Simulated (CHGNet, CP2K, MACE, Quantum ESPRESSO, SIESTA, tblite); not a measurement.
# Counterpoise by hand: WS2 on Al2O3(0001) (81 atoms), CP2K double zeta, PBE+D3(BJ)

The cell holds 81 atoms (24 Al, 36 O, 7 W and 14 S). Recipe: 1 layer(s) of WS2 at its own lattice constant on a slab of Al2O3(0001) strained in the plane by up to 1.0 % to a common cell of 61 Å^2; gaps of 2.95 Å as starting values, 15 Å of vacuum, lowest layers held; not relaxed, displaced by a Gaussian of 0.01 Å. Lattice constants are starting values near those of PBE.

Calculated with CP2K 2026.2: PBE+D3(BJ); DZVP-UZH, GTH-PBE potentials, 600 Ry; k-points Γ. All runs use one cell and frozen positions; the face is 61.30 Å².

| run | free energy (eV) |
| --- | --- |
| whole cell | -34049.492 |
| lower part alone | -17150.304 |
| upper part alone | -16896.852 |
| lower part, with the upper part's basis functions | -17150.337 |
| upper part, with the lower part's basis functions | -16896.939 |

**Question.** Find the interaction energy per area with and without counterpoise, and the basis set superposition error of each part.

**Working.**

Uncorrected: -34049.492 − (-17150.304) − (-16896.852) = -2.336 eV, or -38.1 meV/Å².

The added functions change the lower part by -17150.337 − (-17150.304) = -0.033 eV and the upper part by -16896.939 − (-16896.852) = -0.087 eV, both downwards, as a larger basis should.

Counterpoise: -34049.492 − (-17150.337) − (-16896.939) = -2.216 eV, or -36.1 meV/Å².

A plane-wave run of the same three cells (Quantum ESPRESSO, PBE+D3(BJ); plane waves, SSSP efficiency, 60/480 Ry; k-points Γ), whose basis doesn't follow the atoms, gives -2.290 eV, or -37.4 meV/Å². The uncorrected value lies 0.7 meV/Å² from it and the corrected one 1.2, on the other side.

Limits: the two programs also differ in potentials, and the geometry isn't a DFT minimum.

Wall times in the study that this comes from, which may hold more runs than are used here (PBE+D3(BJ), k-mesh 1×1×1), on shared hosts:

| program | run | formula | atoms | basis | hardware | runs | wall time |
| --- | --- | --- | --- | --- | --- | --- | --- |
| Quantum ESPRESSO's pw.x | SCF | Al24W7S14O36 | 81 | – | 4 MPI ranks of Arm Neoverse V2 | 1 | 12 min |
| Quantum ESPRESSO's pw.x | SCF | Al2O3 | 60 | – | 4 MPI ranks of Arm Neoverse V2 | 1 | 4.9 min |
| Quantum ESPRESSO's pw.x | SCF | WS2 | 21 | – | 4 MPI ranks of Arm Neoverse V2 | 1 | 3.3 min |

[Hosts, paths, dates, database ids (printed as entryN), source tags and the programs' standing remarks are cut or masked in the printed files.]

[This study's Quantum ESPRESSO runs used version 7.5.]
